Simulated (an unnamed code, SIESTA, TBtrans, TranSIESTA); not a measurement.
**Ag(111) with the stacking steps - - - -: electron transport**

A study of how the conductance of Ag(111) with the stacking steps - - - - changes with the level of theory. The current runs along the third cell vector; the first and last atoms are layers of the leads.

Method: PBE, numerical atomic orbitals (DZP), PseudoDojo norm-conserving files converted to PSML; other levels are named step by step, in the first sound run; inputs show where later runs differ, in SIESTA 5.4.2, TranSIESTA 5.4.2, TBtrans 5.4.2 and the unnamed code.

### Step 1. The starting structure

The cell holds 17 atoms: 17 Ag. Cell: a = 2.934 Å, b = 2.934 Å, c = 40.732 Å, α = 90.0°, β = 90.0°, γ = 60.0°. Regions: left electrode layer, 3 atoms (3 Ag); scattering region, 11 atoms (11 Ag); right electrode layer, 3 atoms (3 Ag). The structure's axis is c.

Structure file:

```cif
data_structure
_symmetry_space_group_name_H-M 'P 1'
_symmetry_Int_Tables_number 1
_cell_length_a 2.9345
_cell_length_b 2.9345
_cell_length_c 40.7321
_cell_angle_alpha 90.000
_cell_angle_beta 90.000
_cell_angle_gamma 60.000
_cell_volume 303.76
loop_
_atom_site_label
_atom_site_type_symbol
_atom_site_fract_x
_atom_site_fract_y
_atom_site_fract_z
_atom_site_occupancy
Ag1 Ag 0.00000 0.00000 0.02941 1
Ag2 Ag 0.33333 0.33333 0.08824 1
Ag3 Ag 0.66667 0.66667 0.14706 1
Ag4 Ag 0.00000 0.00000 0.20588 1
Ag5 Ag 0.33333 0.33333 0.26471 1
Ag6 Ag 0.66667 0.66667 0.32353 1
Ag7 Ag 0.33333 0.33333 0.38235 1
Ag8 Ag 0.00000 0.00000 0.44118 1
Ag9 Ag 0.66667 0.66667 0.50000 1
Ag10 Ag 0.33333 0.33333 0.55882 1
Ag11 Ag 0.66667 0.66667 0.61765 1
Ag12 Ag 0.00000 0.00000 0.67647 1
Ag13 Ag 0.33333 0.33333 0.73529 1
Ag14 Ag 0.66667 0.66667 0.79412 1
Ag15 Ag 0.00000 0.00000 0.85294 1
Ag16 Ag 0.33333 0.33333 0.91176 1
Ag17 Ag 0.66667 0.66667 0.97059 1
```

### Step 2. One principal layer of the lead

First the electrode alone: a periodic run of one principal layer, saved for the self-energies. Its Fermi level is the reference for all that follows.

The input, ELEC.fdf:

```
SystemLabel ELEC
NumberOfAtoms 3
NumberOfSpecies 1
%block ChemicalSpeciesLabel
  1 47 Ag
%endblock ChemicalSpeciesLabel
LatticeConstant 1.0 Ang
%block LatticeVectors
  2.934493 0.000000 0.000000
  1.467247 2.541346 0.000000
  0.000000 0.000000 7.188011
%endblock LatticeVectors
AtomicCoordinatesFormat Ang
%block AtomicCoordinatesAndAtomicSpecies
  0.000000 0.000000 1.198002 1
  1.467247 0.847115 3.594005 1
  2.934493 1.694230 5.990009 1
%endblock AtomicCoordinatesAndAtomicSpecies
XC.Functional GGA
XC.Authors PBE
PAO.BasisSize DZP
PAO.EnergyShift 0.01 Ry
PAO.SplitNorm 0.15
Mesh.Cutoff 300 Ry
ElectronicTemperature 300 K
Spin non-polarized
MaxSCFIterations 200
SCF.MustConverge true
SCF.DM.Tolerance 0.0001
SCF.H.Tolerance 0.001 eV
SCF.Mixer.Method Pulay
SCF.Mixer.Weight 0.05
SCF.Mixer.History 10
WriteMullikenPop 1
%block kgrid.MonkhorstPack
  10 0 0 0.0
  0 10 0 0.0
  0 0 14 0.0
%endblock kgrid.MonkhorstPack
Diag.ParallelOverK true
TS.HS.Save true
TS.DE.Save true
```

Command:

```console
$ OMP_NUM_THREADS=1 mpirun -n 4 siesta ELEC.fdf > dzp.lead.out
```

The log of the run:

```text
[set-up: chosen lines alone; mixer, timer, moment and ruler lines and repeats of a warning are left out throughout]
                           *  WELCOME TO SIESTA  *
reinit: Reading from file ELEC.fdf
reinit: System Label: ELEC
Semicore shell(s) with  8 electrons included in the valence for Ag
%block PAO.Basis                 # Define Basis set
# WARNING: This information might be incomplete!
Ag                    5                    # Species label, number of l-shells
 n=4   0   1                         # n, l, Nzeta
   2.481
   1.000
 n=5   0   2                         # n, l, Nzeta
   6.899      5.057
   1.000      1.000
 n=4   1   1                         # n, l, Nzeta
   2.799
   1.000
 n=5   1   1                         # n, l, Nzeta
   6.899
   1.000
 n=4   2   2                         # n, l, Nzeta
   4.369      2.859
   1.000      1.000
%endblock PAO.Basis
siesta: System type = bulk
initatomlists: Number of atoms, orbitals, and projectors:      3    57    54
redata: Spin configuration                          = none
redata: Mesh Cutoff                                 =   300.0000 Ry
redata: Max. number of SCF Iter                     =      200
Total number of electrons:    57.000000
siesta: k-grid: Number of k-points = 760
Attempting to read DM from file... Failed...
InitMesh: MESH = 30 x 30 x 80 = 72000
InitMesh: Mesh cutoff (required, used) =   300.000   342.345 Ry
[...]
iscf     Eharris(eV)        E_KS(eV)     FreeEng(eV)     dDmax    Ef(eV) dHmax(eV)
   scf:    1   -12609.992095   -12638.371466   -12638.375308  1.349223 -0.303037 13.182233
   scf:    2   -12645.039118   -12641.787698   -12641.791225  0.179071 -0.604562 11.370322
   scf:    3   -12655.484517   -12651.381116   -12651.382944  0.856052 -1.965038  0.532763
   scf:    4   -12651.155062   -12651.314077   -12651.316139  0.082569 -2.120808  0.960460
   scf:    5   -12651.437263   -12651.393599   -12651.395409  0.107363 -2.164997  0.157018
   scf:    6   -12651.392949   -12651.394383   -12651.396178  0.011278 -2.122913  0.090804
   scf:    7   -12651.394932   -12651.394672   -12651.396470  0.001655 -2.125541  0.065088
   scf:    8   -12651.394975   -12651.394832   -12651.396634  0.001727 -2.126657  0.045880
   scf:    9   -12651.395044   -12651.394978   -12651.396785  0.002716 -2.131169  0.002835
mix: Pulay -- inversion failed, > SVD [rank/size] 3 / 8
   scf:   10   -12651.394978   -12651.394978   -12651.396786  0.000058 -2.131390  0.001565
   scf:   11   -12651.394978   -12651.394978   -12651.396786  0.000017 -2.131394  0.001403
   scf:   12   -12651.394978   -12651.394978   -12651.396786  0.000023 -2.131377  0.001294
   scf:   13   -12651.394978   -12651.394978   -12651.396786  0.000130 -2.131423  0.000028
   scf:   14   -12651.394978   -12651.394978   -12651.396786  0.000000 -2.131423  0.000027
SCF Convergence by DM+H criterion
max |DM_out - DM_in|         :     0.0000003098
max |H_out - H_in|      (eV) :     0.0000267198
SCF cycle converged after 14 iterations
[...]
siesta: E_KS(eV) =           -12651.3950
[...]
Max    0.001372    constrained
[...]
siesta: Final energy (eV):
siesta:  Band Struct. =   -1807.171453
siesta:       Kinetic =    4323.185322
siesta:       Hartree =    2980.725958
siesta:         Edftu =       0.000000
siesta:       Eso     =       0.000000
siesta:    Ext. field =       0.000000
siesta:         Exch. =   -1786.315010
siesta:         Corr. =    -103.403201
siesta:     Bulk bias =       0.000000
siesta:   Exch.-corr. =   -1889.718211
siesta:  Ion-electron =  -10510.199583
siesta:       Ion-ion =   -7555.388465
siesta:       Ekinion =       0.000000
siesta: D3 dispersion =       0.000000
siesta:         Total =  -12651.394978
siesta:         Fermi =      -2.131423
[...]
WARNING: BASIS_ENTHALPY and BASIS_HARRIS_ENTHALPY files are deprecated. They will be removed in future releases.
[...]
Mulliken Atomic Populations:
Atom #   charge [q] valence [e]  Species
     1     0.000044   18.999956  Ag
     2    -0.000089   19.000089  Ag
     3     0.000044   18.999956  Ag
--------------------
 Total     0.000000
[...]
Job completed
Job completed
```

The job ended after 17 s (4 MPI ranks of Intel Xeon Platinum 8259CL at 2.50GHz (Skylake/Cascade Lake), shared host; peak memory 0.69 GiB).

Numbers from this step:

```yaml
free_energy: -12651.3968 eV
fermi_energy: -2.131 eV
orbitals: 57
largest_coupling_past_the_next_principal_layer: 0 eV
```

SIESTA lists orbital radii in bohr. The longest on the lead's atoms, 6.90 bohr, is 3.65 Å, so two such orbitals overlap up to 7.30 Å; the nearest atoms of layers two apart are 9.73 Å apart. The projectors of the pseudopotentials let the Hamiltonian reach a little farther than the overlap.

The open system couples each principal layer to its neighbours alone. The stored Hamiltonian has no element past the next layer.

### Step 3. Self-consistent junction, 0 V, case PBE, DZP

This step: PBE, numerical atomic orbitals (DZP), PseudoDojo norm-conserving files converted to PSML; open system by non-equilibrium Green functions (TranSIESTA 5.4.2).

The scattering region is made self-consistent with the leads attached; the density comes from a contour in the complex plane, and the charge is free to flow in or out.

The input, DEV.fdf:

```
SystemLabel DEV
NumberOfAtoms 17
NumberOfSpecies 1
%block ChemicalSpeciesLabel
  1 47 Ag
%endblock ChemicalSpeciesLabel
LatticeConstant 1.0 Ang
%block LatticeVectors
  2.934493 0.000000 0.000000
  1.467247 2.541346 0.000000
  0.000000 0.000000 40.732061
%endblock LatticeVectors
AtomicCoordinatesFormat Ang
%block AtomicCoordinatesAndAtomicSpecies
  0.000000 0.000000 1.198002 1
  1.467247 0.847115 3.594005 1
  2.934493 1.694230 5.990009 1
  0.000000 0.000000 8.386013 1
  1.467247 0.847115 10.782016 1
  2.934493 1.694230 13.178020 1
  1.467247 0.847115 15.574024 1
  0.000000 0.000000 17.970027 1
  2.934493 1.694230 20.366031 1
  1.467247 0.847115 22.762034 1
  2.934493 1.694230 25.158038 1
  0.000000 0.000000 27.554042 1
  1.467247 0.847115 29.950045 1
  2.934493 1.694230 32.346049 1
  0.000000 0.000000 34.742052 1
  1.467247 0.847115 37.138056 1
  2.934493 1.694230 39.534060 1
%endblock AtomicCoordinatesAndAtomicSpecies
XC.Functional GGA
XC.Authors PBE
PAO.BasisSize DZP
PAO.EnergyShift 0.01 Ry
PAO.SplitNorm 0.15
Mesh.Cutoff 300 Ry
ElectronicTemperature 300 K
Spin non-polarized
MaxSCFIterations 200
SCF.MustConverge true
SCF.DM.Tolerance 0.002
SCF.H.Tolerance 0.03 eV
TS.SCF.DM.Tolerance 0.0001
TS.SCF.H.Tolerance 2.205e-04 Ry
SCF.Mixer.Method Pulay
SCF.Mixer.Weight 0.05
SCF.Mixer.History 10
WriteMullikenPop 1
%block kgrid.MonkhorstPack
  10 0 0 0.0
  0 10 0 0.0
  0 0 2 0.0
%endblock kgrid.MonkhorstPack
%block TS.Elecs
  Left
  Right
%endblock TS.Elecs
%block TS.Elec.Left
  HS ELEC.TSHS
  DM-init bulk
  chemical-potential Left
  semi-inf-direction -A3
  electrode-position 1
  bulk true
  Eta 0.0001 eV
  Out-of-core true
  tbt.Out-of-core false
%endblock TS.Elec.Left
%block TS.Elec.Right
  HS ELEC.TSHS
  DM-init bulk
  chemical-potential Right
  semi-inf-direction +A3
  electrode-position end -1
  bulk true
  Eta 0.0001 eV
  Out-of-core true
  tbt.Out-of-core false
%endblock TS.Elec.Right
%block TS.ChemPots
  Left
  Right
%endblock TS.ChemPots
%block TS.ChemPot.Left
  mu V/2
  contour.eq
    begin
      C-Left
      T-Left
    end
%endblock TS.ChemPot.Left
%block TS.Contour.C-Left
  part circle
  from -110.0 eV + V/2 to -10 kT + V/2
  points 40
  method g-legendre
%endblock TS.Contour.C-Left
%block TS.Contour.T-Left
  part tail
  from prev to inf
  points 10
  method g-fermi
%endblock TS.Contour.T-Left
%block TS.ChemPot.Right
  mu -V/2
  contour.eq
    begin
      C-Right
      T-Right
    end
%endblock TS.ChemPot.Right
%block TS.Contour.C-Right
  part circle
  from -110.0 eV - V/2 to -10 kT - V/2
  points 40
  method g-legendre
%endblock TS.Contour.C-Right
%block TS.Contour.T-Right
  part tail
  from prev to inf
  points 10
  method g-fermi
%endblock TS.Contour.T-Right
TS.Elecs.Neglect.Principal true
TS.Contours.Eq.Pole 2.5 eV
%block TS.Contours.nEq
  neq
%endblock TS.Contours.nEq
%block TS.Contour.nEq.neq
  part line
  from -|V|/2 - 5 kT to |V|/2 + 5 kT
  delta 0.02 eV
  method mid-rule
%endblock TS.Contour.nEq.neq
Diag.ParallelOverK true
SaveElectrostaticPotential true
DM.UseSaveDM true
SolutionMethod transiesta
TS.Voltage 0 eV
TS.SCF.dQ.Converge false
TS.Contours.nEq.Eta 0.005 eV
```

Command:

```console
$ OMP_NUM_THREADS=1 mpirun -n 4 siesta DEV.fdf > dzp.scf0.out
```

The log of the run:

```text
[set-up: chosen lines alone; mixer, timer, moment and ruler lines and repeats of a warning are left out throughout]
                           *  WELCOME TO SIESTA  *
reinit: Reading from file DEV.fdf
reinit: System Label: DEV
Semicore shell(s) with  8 electrons included in the valence for Ag
# WARNING: This information might be incomplete!
siesta: System type = bulk
initatomlists: Number of atoms, orbitals, and projectors:     17   323   306
redata: Spin configuration                          = none
redata: Mesh Cutoff                                 =   300.0000 Ry
redata: Max. number of SCF Iter                     =      200
Total number of electrons:   323.000000
siesta: k-grid: Number of k-points = 116
Electrode: Left has very few k-points in the semi-infinite direction, at least 20 is recommended.
ts: Voltage                                         =    0.0000 Volts
ts: Electronic temperature                          =  300.000000 K
ts: Solution method                                 =    BTD
ts:           >> Electrodes <<
ts: >> Left
ts:   Semi-infinite direction for electrode         = negative wrt. E3
ts:   Chemical shift                                =    0.000000 eV
ts:   Electronic temperature                        =  300.000000 K
ts:   Bulk H, S in electrode region                 =    T
ts: >> Right
ts:   Semi-infinite direction for electrode         = positive wrt. E3
ts:   Chemical shift                                =    0.000000 eV
ts:   Electronic temperature                        =  300.000000 K
ts:   Bulk H, S in electrode region                 =    T
ts:            >> Residual contour <<
ts:    Number of poles                              =   16
ts:          >> Equilibrium contour <<
 Left principal cell is perfect!
 Right principal cell is perfect!
Attempting to read DM, EDM from TSDE file... Failed...
Attempting to read DM from file... Failed...
transiesta: Initialization run using siesta
InitMesh: MESH = 30 x 30 x 432 = 388800
InitMesh: Mesh cutoff (required, used) =   300.000   310.883 Ry
[...]
iscf     Eharris(eV)        E_KS(eV)     FreeEng(eV)     dDmax    Ef(eV) dHmax(eV)
   scf:    1   -71456.144743   -71617.270393   -71617.290368  1.444533 -0.294404 15.990419
   scf:    2   -71634.740664   -71630.383506   -71630.403761  0.202787 -0.585434 62.418660
   scf:    3   -71585.100178   -71610.659709   -71610.678362  0.023141 -0.418298109.457201
   scf:    4   -71717.044579   -71691.034479   -71691.046638  0.879389 -2.956852  3.059823
   scf:    5   -71691.235118   -71691.156394   -71691.168486  0.014665 -2.994942  1.265750
   scf:    6   -71691.123617   -71691.182890   -71691.194617  0.035524 -3.109653  1.226024
   scf:    7   -71691.198862   -71691.192296   -71691.204080  0.003878 -3.102774  1.270941
   scf:    8   -71691.210127   -71691.202076   -71691.213947  0.006380 -3.095864  1.141836
   scf:    9   -71691.211906   -71691.207283   -71691.219264  0.009776 -3.123777  0.867779
   scf:   10   -71691.217078   -71691.214168   -71691.226419  0.041406 -3.252774  0.085069
   scf:   11   -71691.214565   -71691.214397   -71691.226643  0.001222 -3.251994  0.059894
   scf:   12   -71691.212354   -71691.213820   -71691.226067  0.002930 -3.271584  0.183860
   scf:   13   -71691.214698   -71691.214532   -71691.226786  0.002482 -3.267288  0.051841
   scf:   14   -71691.214504   -71691.214539   -71691.226794  0.000490 -3.267028  0.027388
SCF Convergence by DM+H criterion
max |DM_out - DM_in|         :     0.0004900800
max |H_out - H_in|      (eV) :     0.0273883920
SCF cycle converged after 14 iterations
[...]
*  WELCOME TO TRANSIESTA  *
[...]
transiesta: Initializing bulk DM in electrodes.
[...]
transiesta: Charge distribution, target =    323.00000
Total charge                  [Q]  :    322.99793
Device                        [D]  :    208.72540
Left                          [E1] :    56.72443
Left                 / device [C1] :     0.27406
Right                         [E2] :    56.72443
Right                / device [C2] :     0.27404
Other                         [O]  :      0.27557
Excess charge                [dQ]  : -2.07145E-03
ts-q:         D        E1        C1        E2        C2         dQ
ts-q:   208.691    56.724     0.235    56.724     0.222 -0.126E+00
[...]
iscf     Eharris(eV)        E_KS(eV)     FreeEng(eV)     dDmax    Ef(eV) dHmax(eV)
ts-scf:    1   -80013.570461   -80015.449098   -80015.449098  0.027260 -3.267028  2.008629
ts-q:   208.532    56.724     0.286    56.724     0.361 -0.961E-01
ts-scf:    2   -80015.525374   -80016.603814   -80016.603814  0.068509 -3.267028 22.835927
ts-q:   208.732    56.724     0.325    56.724     0.343  0.126E+00
ts-scf:    3   -80021.349464   -80018.775646   -80018.775646  0.020083 -3.267028 10.250682
ts-q:   208.744    56.724     0.272    56.724     0.337  0.779E-01
ts-scf:    4   -80016.537935   -80017.888275   -80017.888275  0.026504 -3.267028  6.048331
ts-q:   208.723    56.724     0.272    56.724     0.281  0.870E-04
ts-scf:    5   -80016.066720   -80017.183457   -80017.183457  0.028563 -3.267028  0.617490
ts-q:   208.725    56.724     0.276    56.724     0.272 -0.183E-02
ts-scf:    6   -80017.065526   -80017.128240   -80017.128240  0.004262 -3.267028  0.350603
ts-q:   208.726    56.724     0.273    56.724     0.273 -0.429E-02
ts-scf:    7   -80017.032060   -80017.082011   -80017.082011  0.001804 -3.267028  0.059339
ts-q:   208.725    56.724     0.273    56.724     0.273 -0.408E-02
ts-scf:    8   -80017.118295   -80017.100046   -80017.100046  0.000186 -3.267028  0.020506
ts-q:   208.725    56.724     0.274    56.724     0.274 -0.287E-02
ts-scf:    9   -80017.172813   -80017.135755   -80017.135755  0.000407 -3.267028  0.031158
ts-q:   208.725    56.724     0.273    56.724     0.273 -0.401E-02
ts-scf:   10   -80017.102820   -80017.119933   -80017.119933  0.000286 -3.267028  0.050218
ts-q:   208.725    56.724     0.275    56.724     0.275 -0.461E-03
ts-scf:   11   -80017.248361   -80017.182191   -80017.182191  0.001017 -3.267028  0.181359
ts-q:   208.725    56.724     0.274    56.724     0.274 -0.355E-02
ts-scf:   12   -80017.075672   -80017.130757   -80017.130757  0.000854 -3.267028  0.011176
ts-q:   208.725    56.724     0.274    56.724     0.274 -0.332E-02
ts-scf:   13   -80017.137496   -80017.133998   -80017.133998  0.000068 -3.267028  0.003312
ts-q:   208.725    56.724     0.274    56.724     0.274 -0.331E-02
ts-scf:   14   -80017.133645   -80017.133820   -80017.133820  0.000029 -3.267028  0.002402
SCF Convergence by DM+H criterion
max |DM_out - DM_in|         :     0.0000289643
max |H_out - H_in|      (eV) :     0.0024017034
     Q(TS) - Q(dev)          :    -0.0033145871
SCF cycle converged after 14 iterations
[...]
siesta: E_KS(eV) =           -71691.1611
[...]
Max    0.083323    constrained
[...]
Max    0.047777    constrained
[...]
transiesta: Charge distribution, target =    323.00000
Total charge                  [Q]  :    322.99669
Device                        [D]  :    208.72473
Left                          [E1] :    56.72443
Left                 / device [C1] :     0.27371
Right                         [E2] :    56.72443
Right                / device [C2] :     0.27381
Other                         [O]  :      0.27557
Excess charge                [dQ]  : -3.31459E-03
[...]
siesta: Final energy (eV):
siesta:  Band Struct. =  -10601.294447
siesta:       Kinetic =   24498.434847
siesta:       Hartree =   16530.264358
siesta:         Edftu =       0.000000
siesta:       Eso     =       0.000000
siesta:    Ext. field =       0.000000
siesta:         Exch. =  -10122.513571
siesta:         Corr. =    -585.947163
siesta:     Bulk bias =       0.000000
siesta:   Exch.-corr. =  -10708.460734
siesta:  Ion-electron =  -59197.757968
siesta:       Ion-ion =  -42813.641557
siesta:       Ekinion =       0.000000
siesta: D3 dispersion =       0.000000
siesta:         Total =  -71691.161054
ts:         E-dN  =       0.000000
ts:     Band Stru =   -6856.555256
ts:       Kinetic =   15854.837140
ts:      Ion-elec =  -58880.133027
ts:         Total =  -80017.133820
siesta:         Fermi =      -3.267028
siesta: Atomic forces (eV/Ang):
siesta:      1   -0.000000   -0.000000   -0.002971
siesta:      2    0.000014   -0.000007   -0.001087
siesta:      3   -0.000002   -0.000001    0.075059
siesta:      4   -0.000000   -0.000001    0.047777
siesta:      5   -0.000001   -0.000000    0.013639
siesta:      6   -0.000016   -0.000008   -0.000185
siesta:      7   -0.000002   -0.000001   -0.009488
siesta:      8    0.000000   -0.000001   -0.001945
siesta:      9    0.000002    0.000003    0.012242
siesta:     10    0.000016    0.000009    0.001265
siesta:     11   -0.000012   -0.000023   -0.015342
siesta:     12    0.000000   -0.000000   -0.002293
siesta:     13   -0.000001   -0.000000   -0.003078
siesta:     14    0.000001    0.000001   -0.034831
siesta:     15    0.000003    0.000001   -0.083323
siesta:     16    0.000013   -0.000008    0.001304
siesta:     17    0.000001    0.000001    0.003108
siesta: ----------------------------------------
siesta:    Tot    0.000017   -0.000035   -0.000150
[...]
WARNING: BASIS_ENTHALPY and BASIS_HARRIS_ENTHALPY files are deprecated. They will be removed in future releases.
[...]
Mulliken Atomic Populations:
Atom #   charge [q] valence [e]  Species
     1     0.000044   18.999956  Ag
     2    -0.000090   19.000090  Ag
     3     0.000975   18.999025  Ag
     4    -0.002298   19.002298  Ag
     5     0.007291   18.992709  Ag
     6    -0.009773   19.009773  Ag
     7     0.007404   18.992596  Ag
     8    -0.004248   19.004248  Ag
     9     0.007548   18.992452  Ag
    10    -0.010034   19.010034  Ag
    11     0.007493   18.992507  Ag
    12    -0.001869   19.001869  Ag
    13    -0.000010   19.000010  Ag
    14     0.000004   18.999996  Ag
    15     0.000912   18.999088  Ag
    16    -0.000078   19.000078  Ag
    17     0.000045   18.999955  Ag
--------------------
 Total     0.003315
[...]
Job completed
Job completed
```

Elapsed: 2.9 min, on 4 MPI ranks; peak memory 0.96 GiB.

Numbers from this step:

```
orbitals                         : 323
excess charge of the open region : -0.00331 e
```

The open region is not held to a fixed charge; it ends 0.0033 electron under neutrality, which is small.

(Continued in part 2 of 4.)

[Logs are printed without paths, hosts, clocks, repeated set-up lines and the standing remarks that a program may print on its own settings, such as how far it seeks lower states.]

[Hosts, paths, dates, database ids (printed as entryN), source tags and the programs' standing remarks are cut or masked in the printed files.]

[The hand estimate by Mott's formula is printed only where it lies within 25 % of the full integral.]
